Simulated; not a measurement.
# PtSe2 on HfS2: bands of a van der Waals stack

Wanted: the spectral function of PtSe2 on HfS2 in each sheet's zone.

Main program and level: unnamed code; DFT, PBEsol, plane-wave PAW, default files, scalar-relativistic, in the first sound run; inputs show where later runs differ.

### 1. The starting structure

The cell holds 6 atoms: 2 Se, 1 Pt, 2 S and 1 Hf. Its edges and angles: a = 3.682 Å, b = 3.682 Å, c = 22.540 Å, α = 90.0°, β = 90.0°, γ = 120.0°. It derives from PtSe2 and HfS2. How the cell was made: stack; lower: HfS2; upper: PtSe2; cells lower: 1; cells upper: 1; strain percent: 1.13. Regions: upper, 3 atoms (2 Se and 1 Pt); lower, 3 atoms (2 S and 1 Hf). Vacuum lies along c.

### 2. Relaxing the atoms

The cut or typed positions aren't at rest, and spectra shift with geometry, so the relaxation comes first. A dipole correction cancels the field between unlike faces. A dispersion term is on, which sets the spacing of the sheets.

input.yaml reads:

```yaml
crystal:
  lattice:
    - [3.68183209, 0.0, 0.0]
    - [-1.840916045, 3.1885601224, 0.0]
    - [0.0, 0.0, 22.5398062442]
  atoms:
    - { symbol: Se, position: [0.333333333, 0.666666667, 0.689438324] }
    - { symbol: Pt, position: [0.0, 0.0, 0.633293209] }
    - { symbol: Se, position: [0.666666667, 0.333333333, 0.577148095] }
    - { symbol: S, position: [0.333333333, 0.666666667, 0.437395341] }
    - { symbol: Hf, position: [0.0, 0.0, 0.373978508] }
    - { symbol: S, position: [0.666666667, 0.333333333, 0.310561676] }
kpoints:
  mp_grid: { grid: [12, 12, 1] }
scf:
  occupations: { method: fermi_dirac, width: 0.02 }
  n_extra_bands: 8
hamiltonian:
  xc: pbesol
  pseudopotentials: { kind: paw }
  dispersion: d3bj
output:
  forces: true
  write_potential: true
  volumetric_format: []
efield:
  axis: 3
  dipole_correction: true
relax:
  f_tol: 0.03
  max_steps: 45
```

Run with:

```
> dft run input.yaml --threads 4 --pin off --max-ram 12288MiB --backend cpu --events-out ev --progress --plain --runs-dir out
```

Numbers of over 12 decimals in the logs are rounded to 6 here.

The program printed:

```text
scf.n_extra_bands = 8 over 44 filled bands (N_el = 88.0): the run solves 52 bands
Engine: dft, aarch64-unknown-linux-gnu
Pseudopotentials: kind: paw
Pseudopotential: Se, paw, valence charge 16, recommended cutoff 420 eV (normal), Se.paw
Pseudopotential: Pt, paw, valence charge 18, recommended cutoff 420 eV (normal), Pt.paw
Pseudopotential: S, paw, valence charge 6, recommended cutoff 420 eV (normal), S.paw
Pseudopotential: Hf, paw, valence charge 26, recommended cutoff 420 eV (normal), Hf.paw
Functional definition: PBEsol
  exchange = pbesol_x
  correlation = pbesol_c
Crystal: 6 atoms, lattice volume = 264.612 Å³
Basis set: ecut = 420 eV, 5163 PW (Γ), exchange–correlation on 50×50×320 points (8 copies of the dense FFT grid, shifted against one another)
Bands: 52, of which v1, the nominal top of the filled ones, is band 44 counted from 1 (43 counted from 0)
Symmetry: 6 space group operations
Space group: P3m1 (ITA 156), of the structure as read, at distance tolerance 6.4e-5 Å
k-points: 19 of 144 (time reversal used)
Non-local potential: Se, projectors of the file, l = 0: 2, l = 1: 2, l = 2: 3, l = 3: 1
Non-local potential: Pt, projectors of the file, l = 0: 3, l = 1: 2, l = 2: 2, l = 3: 1
Non-local potential: S, projectors of the file, l = 0: 2, l = 1: 2, l = 2: 2
Non-local potential: Hf, projectors of the file, l = 0: 3, l = 1: 2, l = 2: 2, l = 3: 3
PAW form: soft (Blöchl's): semilocal exchange-correlation on the pseudo side does not see the compensation charge
PAW frozen core: Se, regenerated for the run's functional, and the local potential with it (the file was generated under x = pbe(κ = 0.804, μ = 0.219515), c = pbe(β = 0.066725))
PAW frozen core: Pt, regenerated for the run's functional, and the local potential with it (the file was generated under x = pbe(κ = 0.804, μ = 0.219515), c = pbe(β = 0.066725))
PAW frozen core: S, regenerated for the run's functional, and the local potential with it (the file was generated under x = pbe(κ = 0.804, μ = 0.219515), c = pbe(β = 0.066725))
PAW frozen core: Hf, regenerated for the run's functional, and the local potential with it (the file was generated under x = pbe(κ = 0.804, μ = 0.219515), c = pbe(β = 0.066725))
PAW one-centre angular grid: Se, 590 points (default); XC on 64 Gauss nodes
PAW one-centre angular grid: Pt, 590 points (default); XC on 64 Gauss nodes
PAW one-centre angular grid: S, 110 points (default); XC on 64 Gauss nodes
PAW one-centre angular grid: Hf, 590 points (default); XC on 64 Gauss nodes
Initial density: superposition of atomic densities (neutral atoms: chi_scale 0, normalization atom), corrected by the library's trained network
Initial wavefunctions: pseudopotential atomic-orbital guess
Functional: x = pbesol(κ = 0.804, μ = 0.123457), c = pbesol(β = 0.046)
SCF iter   1: F=—  HF=-40607.491490 eV  |F-HF|=—  |Δ(HF+E_count)|=         —  Δρ=3.54e-3  dr2=8.10e-2  ethr=1.77e-3  p=0.042 e·Å  D=2.84e-2 V/Å  ΔV_dip=-0.64 eV  dr2_dipole=1.76e-2  V_vac-E_F(+/−)=5.09/5.73 eV  ⟨swp⟩=8.3  Hψ=3957  notcnv=0
efield: sawtooth ramp at fractional position 0.9500 (placed from the atoms, in the widest stretch of the axis that holds none; the zero of the levels goes with the place), width 0.1000; the density the first Hamiltonian is built on has a dipole p = 0.042 e·Å; the dipole correction subtracts the counter field D = 2.84e-2 V/Å, which shifts the + side's vacuum level by -0.64 eV against the − side's; the planar-averaged density in the ramp window peaks in size at 5.8e-5 e/Å³
preconditioner: auto → Resta (q_TF=auto, 2.271 Å⁻¹)  ε∞=3.5  [insulator: Δε(μ)=0.965 eV  Ē_g=10.508 eV  σ=0.020 eV  W_gap=1.00  n_scr=70 (ndim 8)  ℏωp=16.5 eV  f_vac=0.501  D(μ)=0.00/eV (n_scr^D=0)  ε∞_Penn≈3.5  vacuum switching on, ρ_ref=8.0e-3 e/Å³]
SCF iter   2: F=—  HF=-40607.478402 eV  |F-HF|=—  |Δ(HF+E_count)|=   1.31e-2  Δρ=1.58e-3  dr2=2.39e-2  ethr=9.21e-5  p=0.007 e·Å  D=4.64e-3 V/Å  ΔV_dip=-0.10 eV  dr2_dipole=2.00e-3  V_vac-E_F(+/−)=5.38/5.48 eV  ⟨swp⟩=3.0  Hψ=1640  notcnv=0  defer=55
SCF iter   3: F=—  HF=-40607.476458 eV  |F-HF|=—  |Δ(HF+E_count)|=   1.94e-3  Δρ=9.62e-4  dr2=1.49e-2  ethr=2.72e-5  p=0.018 e·Å  D=1.23e-2 V/Å  ΔV_dip=-0.28 eV  dr2_dipole=6.12e-3  V_vac-E_F(+/−)=5.25/5.53 eV  ⟨swp⟩=2.6  Hψ=1313  notcnv=0  defer=55
SCF iter   4: F=—  HF=-40607.474697 eV  |F-HF|=—  |Δ(HF+E_count)|=   1.76e-3  Δρ=4.36e-4  dr2=1.33e-3  ethr=1.69e-5  p=0.005 e·Å  D=3.47e-3 V/Å  ΔV_dip=-0.08 eV  dr2_dipole=5.53e-6  V_vac-E_F(+/−)=5.38/5.46 eV  ⟨swp⟩=2.0  Hψ=1179  notcnv=0  defer=55
SCF iter   5: F=—  HF=-40607.474586 eV  |F-HF|=—  |Δ(HF+E_count)|=   1.11e-4  Δρ=2.09e-4  dr2=2.46e-4  ethr=1.51e-6  p=0.003 e·Å  D=2.05e-3 V/Å  ΔV_dip=-0.05 eV  dr2_dipole=8.06e-6  V_vac-E_F(+/−)=5.39/5.43 eV  ⟨swp⟩=2.1  Hψ=1256  notcnv=0  defer=55
SCF iter   6: F=—  HF=-40607.474579 eV  |F-HF|=—  |Δ(HF+E_count)|=   6.69e-6  Δρ=8.99e-5  dr2=4.05e-5  ethr=2.80e-7  p=0.003 e·Å  D=2.20e-3 V/Å  ΔV_dip=-0.05 eV  dr2_dipole=4.10e-7  V_vac-E_F(+/−)=5.39/5.44 eV  ⟨swp⟩=2.0  Hψ=1314  notcnv=0  defer=55
SCF iter   7: F=-40607.474579 eV  HF=-40607.474585 eV  |F-HF|=6.27e-6  |Δ(HF+E_count)|=   6.10e-6  Δρ=3.84e-5  dr2=7.78e-6  ethr=2.56e-8  p=0.003 e·Å  D=2.01e-3 V/Å  ΔV_dip=-0.05 eV  dr2_dipole=4.91e-7  V_vac-E_F(+/−)=5.39/5.43 eV  ⟨swp⟩=11.9  Hψ=9605  notcnv=0
SCF 1 converged in 7 iterations: F = -40607.474579 eV  dr2 = 7.78e-6
  greatest PAW one-centre occupation: 1.000 electrons in one spin orbital (limit 2), on the Pt atom at site 1 (counted from 0), in its partial waves of l = 0
relax step   1: F+E_penalty+E_count = -40607.47457921 eV  Δ(F+E_penalty+E_count) = +0.000e0 eV  max|allowed force component| = 5.486e-1 eV/Å  Δτ_max = 0.0000 Å  (7 SCF iters, dr2 threshold 2.25e-5 eV, accepted)
Initial density: handed on by an earlier stage of this run
Initial wavefunctions: those handed on with the density
iter 1 solved again at ethr=1.97e-4 eV; its pass at ethr=3.10e-3 eV (dr2=1.73e-1 eV) is discarded
SCF iter   1: F=—  HF=-40607.558993 eV  |F-HF|=—  |Δ(HF+E_count)|=         —  Δρ=1.36e-2  dr2=1.76e-1  ethr=1.97e-4  p=0.003 e·Å  D=2.01e-3 V/Å  ΔV_dip=-0.05 eV  dr2_dipole=4.60e-3  V_vac-E_F(+/−)=5.34/5.39 eV  ⟨swp⟩=2.0  Hψ=3763  notcnv=0  defer=54
[...]
SCF iter   3: F=—  HF=-40607.568417 eV  |F-HF|=—  |Δ(HF+E_count)|=   3.54e-3  Δρ=1.91e-3  dr2=2.05e-2  ethr=7.57e-5  p=-0.003 e·Å  D=-2.23e-3 V/Å  ΔV_dip=0.05 eV  dr2_dipole=6.68e-4  V_vac-E_F(+/−)=5.35/5.30 eV  ⟨swp⟩=3.0  Hψ=1872  notcnv=0  defer=55
SCF iter   4: F=—  HF=-40607.566527 eV  |F-HF|=—  |Δ(HF+E_count)|=   1.89e-3  Δρ=1.02e-3  dr2=9.05e-3  ethr=2.33e-5  p=-0.012 e·Å  D=-7.97e-3 V/Å  ΔV_dip=0.18 eV  dr2_dipole=2.06e-4  V_vac-E_F(+/−)=5.38/5.20 eV  ⟨swp⟩=3.0  Hψ=1874  notcnv=0  defer=55
SCF iter   5: F=—  HF=-40607.565219 eV  |F-HF|=—  |Δ(HF+E_count)|=   1.31e-3  Δρ=3.51e-4  dr2=1.11e-3  ethr=1.03e-5  p=-0.011 e·Å  D=-7.58e-3 V/Å  ΔV_dip=0.17 eV  dr2_dipole=4.55e-4  V_vac-E_F(+/−)=5.39/5.22 eV  ⟨swp⟩=2.0  Hψ=1315  notcnv=0  defer=55
SCF iter   6: F=—  HF=-40607.565030 eV  |F-HF|=—  |Δ(HF+E_count)|=   1.89e-4  Δρ=7.88e-5  dr2=1.21e-4  ethr=1.26e-6  p=-0.009 e·Å  D=-6.22e-3 V/Å  ΔV_dip=0.14 eV  dr2_dipole=3.94e-5  V_vac-E_F(+/−)=5.37/5.23 eV  ⟨swp⟩=2.1  Hψ=1371  notcnv=0  defer=55
SCF iter   7: F=—  HF=-40607.565014 eV  |F-HF|=—  |Δ(HF+E_count)|=   1.54e-5  Δρ=3.79e-5  dr2=1.35e-5  ethr=1.38e-7  p=-0.009 e·Å  D=-5.85e-3 V/Å  ΔV_dip=0.13 eV  dr2_dipole=6.03e-6  V_vac-E_F(+/−)=5.37/5.24 eV  ⟨swp⟩=2.0  Hψ=1340  notcnv=0  defer=55
SCF iter   8: F=-40607.565012 eV  HF=-40607.565013 eV  |F-HF|=1.07e-6  |Δ(HF+E_count)|=   1.58e-6  Δρ=1.21e-5  dr2=9.37e-7  ethr=1.26e-8  p=-0.008 e·Å  D=-5.63e-3 V/Å  ΔV_dip=0.13 eV  dr2_dipole=3.81e-7  V_vac-E_F(+/−)=5.37/5.24 eV  ⟨swp⟩=11.3  Hψ=9153  notcnv=0
SCF 3 converged in 8 iterations: F = -40607.565012 eV  dr2 = 9.37e-7
relax step   3: F+E_penalty+E_count = -40607.56501173 eV  Δ(F+E_penalty+E_count) = -3.881e-2 eV  max|allowed force component| = 1.483e-1 eV/Å  Δτ_max = 0.1936 Å  (8 SCF iters, dr2 threshold 1.11e-5 eV, accepted)
[...]
relax step   4: F+E_penalty+E_count = -40607.56661016 eV  Δ(F+E_penalty+E_count) = -1.598e-3 eV  max|allowed force component| = 4.256e-2 eV/Å  Δτ_max = 0.0383 Å  (6 SCF iters, dr2 threshold 2.73e-6 eV, accepted)
SCF iter   1: F=—  HF=-40607.567158 eV  |F-HF|=—  |Δ(HF+E_count)|=         —  Δρ=1.25e-3  dr2=1.40e-3  ethr=1.10e-5  p=-0.007 e·Å  D=-4.87e-3 V/Å  ΔV_dip=0.11 eV  dr2_dipole=1.17e-4  V_vac-E_F(+/−)=5.35/5.24 eV  ⟨swp⟩=3.0  Hψ=1981  notcnv=0  defer=53
efield: sawtooth ramp at fractional position 0.9500 (handed on by an earlier solve), width 0.1000; the density the first Hamiltonian is built on has a dipole p = -0.007 e·Å; the dipole correction subtracts the counter field D = -4.87e-3 V/Å, which shifts the + side's vacuum level by +0.11 eV against the − side's; the planar-averaged density in the ramp window peaks in size at 8.5e-6 e/Å³
preconditioner: auto → Resta (q_TF=auto, 2.271 Å⁻¹)  ε∞=3.5  [insulator: Δε(μ)=0.265 eV  Ē_g=10.478 eV  σ=0.020 eV  W_gap=1.00  n_scr=70 (ndim 8)  ℏωp=16.5 eV  f_vac=0.518  D(μ)=0.01/eV (n_scr^D=0)  ε∞_Penn≈3.5  vacuum switching on, ρ_ref=8.0e-3 e/Å³]
SCF iter   2: F=—  HF=-40607.566963 eV  |F-HF|=—  |Δ(HF+E_count)|=   1.95e-4  Δρ=6.44e-4  dr2=4.11e-4  ethr=1.59e-6  p=-0.010 e·Å  D=-6.72e-3 V/Å  ΔV_dip=0.15 eV  dr2_dipole=1.08e-4  V_vac-E_F(+/−)=5.37/5.22 eV  ⟨swp⟩=2.0  Hψ=1389  notcnv=0  defer=53
SCF iter   3: F=—  HF=-40607.566955 eV  |F-HF|=—  |Δ(HF+E_count)|=   7.97e-6  Δρ=2.96e-4  dr2=4.61e-4  ethr=4.67e-7  p=-0.007 e·Å  D=-4.53e-3 V/Å  ΔV_dip=0.10 eV  dr2_dipole=2.29e-4  V_vac-E_F(+/−)=5.34/5.24 eV  ⟨swp⟩=2.0  Hψ=1177  notcnv=0  defer=53
SCF iter   4: F=—  HF=-40607.566911 eV  |F-HF|=—  |Δ(HF+E_count)|=   4.37e-5  Δρ=1.01e-4  dr2=9.14e-5  ethr=4.67e-7  p=-0.009 e·Å  D=-5.90e-3 V/Å  ΔV_dip=0.13 eV  dr2_dipole=1.10e-5  V_vac-E_F(+/−)=5.36/5.23 eV  ⟨swp⟩=2.0  Hψ=1134  notcnv=0  defer=53
SCF iter   5: F=—  HF=-40607.566954 eV  |F-HF|=—  |Δ(HF+E_count)|=   4.26e-5  Δρ=2.84e-5  dr2=1.83e-6  ethr=1.04e-7  p=-0.008 e·Å  D=-5.70e-3 V/Å  ΔV_dip=0.13 eV  dr2_dipole=1.24e-9  V_vac-E_F(+/−)=5.36/5.23 eV  ⟨swp⟩=2.0  Hψ=1252  notcnv=0  defer=53
SCF iter   6: F=—  HF=-40607.566954 eV  |F-HF|=—  |Δ(HF+E_count)|=   1.95e-7  Δρ=1.04e-5  dr2=3.06e-7  ethr=2.08e-9  p=-0.008 e·Å  D=-5.69e-3 V/Å  ΔV_dip=0.13 eV  dr2_dipole=1.51e-10  V_vac-E_F(+/−)=5.36/5.23 eV  ⟨swp⟩=2.2  Hψ=1344  notcnv=0  defer=53
SCF iter   7: F=-40607.566954 eV  HF=-40607.566954 eV  |F-HF|=5.46e-9  |Δ(HF+E_count)|=   2.67e-8  Δρ=3.81e-6  dr2=3.45e-8  ethr=1.14e-10  p=-0.008 e·Å  D=-5.68e-3 V/Å  ΔV_dip=0.13 eV  dr2_dipole=2.31e-11  V_vac-E_F(+/−)=5.36/5.23 eV  ⟨swp⟩=10.2  Hψ=7230  notcnv=0
SCF 5 converged in 7 iterations: F = -40607.566954 eV  dr2 = 3.45e-8
relax step   5: F+E_penalty+E_count = -40607.56695354 eV  Δ(F+E_penalty+E_count) = -3.434e-4 eV  max|allowed force component| = 1.324e-2 eV/Å  Δτ_max = 0.0138 Å  (7 SCF iters, accepted)
NSCF: frozen V_eff on 19 k-points
the band table was solved once a step of the walk had ended and its energy, with any forces and stress, was formed, with the checks that follow a solve (5346 applications of the Hamiltonian). They found nothing against the state; the energy, forces and stress were not computed again (output.eigenvalues in the input reference)
SCF converged after 7 iterations
Free energy (F): -40607.566954 eV
Harris-Foulkes:  -40607.566954 eV  (|F-HF|=5.46e-9)
Internal energy: -40607.566918 eV  (E = F + TS)
E sigma→0 (E₀):  -40607.566936 eV
Entropy (-TS):   -0.000036 eV (-0.006 meV/atom)
Fermi energy:    2.675294 eV
Dipole field:    D = -0.005688 V/Å  (p = -0.008317 e·Å, saw-weighted, corrected)
Work function:   Φ+ = 5.3568 eV   Φ− = 5.2287 eV
Levels:          The Fermi level and band energies are counted from a zero that moves with the ramp; work functions are not
--- Per-component energies (eV) ---
  E_band       = -1945.129311
  E_kinetic    = 1509.197264
  E_local      = -86393.388999  (includes V_loc(G=0)·N_el)
  E_nonlocal   = -2162.593158
  E_hartree    = 42242.887547
  E_xc         = -956.568936
  E_vxc        = -938.783965  (∫ρ·V_xc dr)
  E_paw        = -21027.742283  (= ΣΔE_a)
  E_vpaw       = 1554.419795  (= ΣTr[D̂ρ^β])
  E_aug_tail   = -0.000978  (compensation charges beyond the density's cutoff)
  E_efield     = 0.000024  (sawtooth field / dipole correction)
  E_vefield    = 0.221881  (∫n·V_field dr)
  E_ewald      = 26178.675220
  E_disp       = -1.711491  (pairwise vdW)
  E_core_change = 3.678872  (= ΣΔE_core)
  E_smearing   = -0.000036  (= −TS)
  E_closure    = -0.000000  (closes the sum)
  Σ components = -40607.566954   (vs F -40607.566954, Δ=0.00e0)
--- Forces (eV/Å), atoms counted from 1 ---
  atom   1  Se     0.00000000     0.00000000    -0.01178918
  atom   2  Pt    -0.00000000    -0.00000000     0.01231305
  atom   3  Se     0.00000000    -0.00000000    -0.00475316
  atom   4  S      0.00000000     0.00000000     0.00075416
  atom   5  Hf     0.00000000     0.00000000     0.01323920
  atom   6  S      0.00000000    -0.00000000    -0.00975890
  max |Σ_I F_I| component: 5.17e-6 eV/Å
--- Band table (eV; the first three rows and the last of 19) ---
  k-point 0: bands = [... 40 lower, 1.3616, 2.2393, 2.2761, 2.2761, 3.4378, 3.4378, 4.3316, 5.3620, ... 4 higher]
  k-point 1: bands = [... 40 lower, 1.1638, 2.0617, 2.2825, 2.5113, 3.4815, 3.6871, 4.5183, 4.8446, ... 4 higher]
  k-point 2: bands = [... 40 lower, 0.9216, 2.0644, 2.2108, 2.4585, 3.3682, 4.0409, 4.2017, 4.9624, ... 4 higher]
  k-point 18: bands = [... 40 lower, -0.2745, 0.1176, 1.3026, 1.3253, 4.0477, 4.0490, 4.1679, 5.1226, ... 4 higher]
--- Relaxed structure (5 steps of the walk, 5 accepted, 0 SCFs on fresh bases) ---
  F+E_penalty+E_count = -40607.56695354 eV   max|allowed force component| = 1.324e-2 eV/Å
  atoms:
    - { symbol: Se, position: [0.333333, 0.666667, 0.679227] }
    - { symbol: Pt, position: [-1.576698209359949e-18, -3.153396418719897e-18, 0.621239] }
    - { symbol: Se, position: [0.666667, 0.333333, 0.564115] }
    - { symbol: S, position: [0.333333, 0.666667, 0.448063] }
    - { symbol: Hf, position: [1.5146597062484262e-18, 3.0293194124968566e-18, 0.385558] }
    - { symbol: S, position: [0.666667, 0.333333, 0.323613] }
```

It took 31 s on 4 threads of Arm Neoverse V1, shared host; peak memory 0.78 GiB.

Step by step:

| step | energy less that of the first step (eV) | largest force component (eV/Å) |
| --- | --- | --- |
| 1 | 0.0000 | 0.5486 |
| 2 | -0.0516 | 0.4207 |
| 3 | -0.0904 | 0.1483 |
| 4 | -0.0920 | 0.0426 |
| 5 | -0.0924 | 0.0132 |

Forces are held to the 6 operations that the run works with; a distortion that breaks them can't arise in this run.

The atoms that moved most (Å):

| atom | dx | dy | dz | length |
| --- | --- | --- | --- | --- |
| S6 | 0.000 | 0.000 | 0.294 | 0.294 |
| Se3 | 0.000 | 0.000 | -0.294 | 0.294 |
| Pt2 | 0.000 | 0.000 | -0.272 | 0.272 |
| Hf5 | 0.000 | 0.000 | 0.261 | 0.261 |
| S4 | 0.000 | 0.000 | 0.240 | 0.240 |
| Se1 | 0.000 | 0.000 | -0.230 | 0.230 |

Final coordinates:

```xyz
6
Lattice="3.6818 0.0000 0.0000 -1.8409 3.1886 0.0000 0.0000 0.0000 22.5398" Properties=species:S:1:pos:R:3
Se    0.0000    2.1257   15.3096
Pt    0.0000    0.0000   14.0026
Se    1.8409    1.0629   12.7151
S     0.0000    2.1257   10.0993
Hf    0.0000    0.0000    8.6904
S     1.8409    1.0629    7.2942
```

This step gave:

```
free energy                                                         : -40607.5670 eV
Fermi energy                                                        : 2.675 eV
symmetry operations                                                 : 6
gap on the k-mesh                                                   : 0.2601 eV
ionisation potential, upper face                                    : 5.494 eV
upper vacuum level less the lowest empty level (Kohn–Sham affinity) : 5.233 eV
ionisation potential, lower face                                    : 5.365 eV
```

The relaxation ends 15 meV an atom lower, with a largest force component of 0.013 eV/Å.

[end of part 1 of 3]

[Logs are printed without paths, hosts, clocks, repeated set-up lines and the standing remarks that a program may print on its own settings, such as how far it seeks lower states.]

[Hosts, paths, dates, database ids (printed as entryN), source tags and the programs' standing remarks are cut or masked in the printed files.]

[Maps of the electrostatic potential energy from the program leave out the sawtooth potential of an applied field or a dipole correction, so their vacuum need not be flat; work functions include it.]
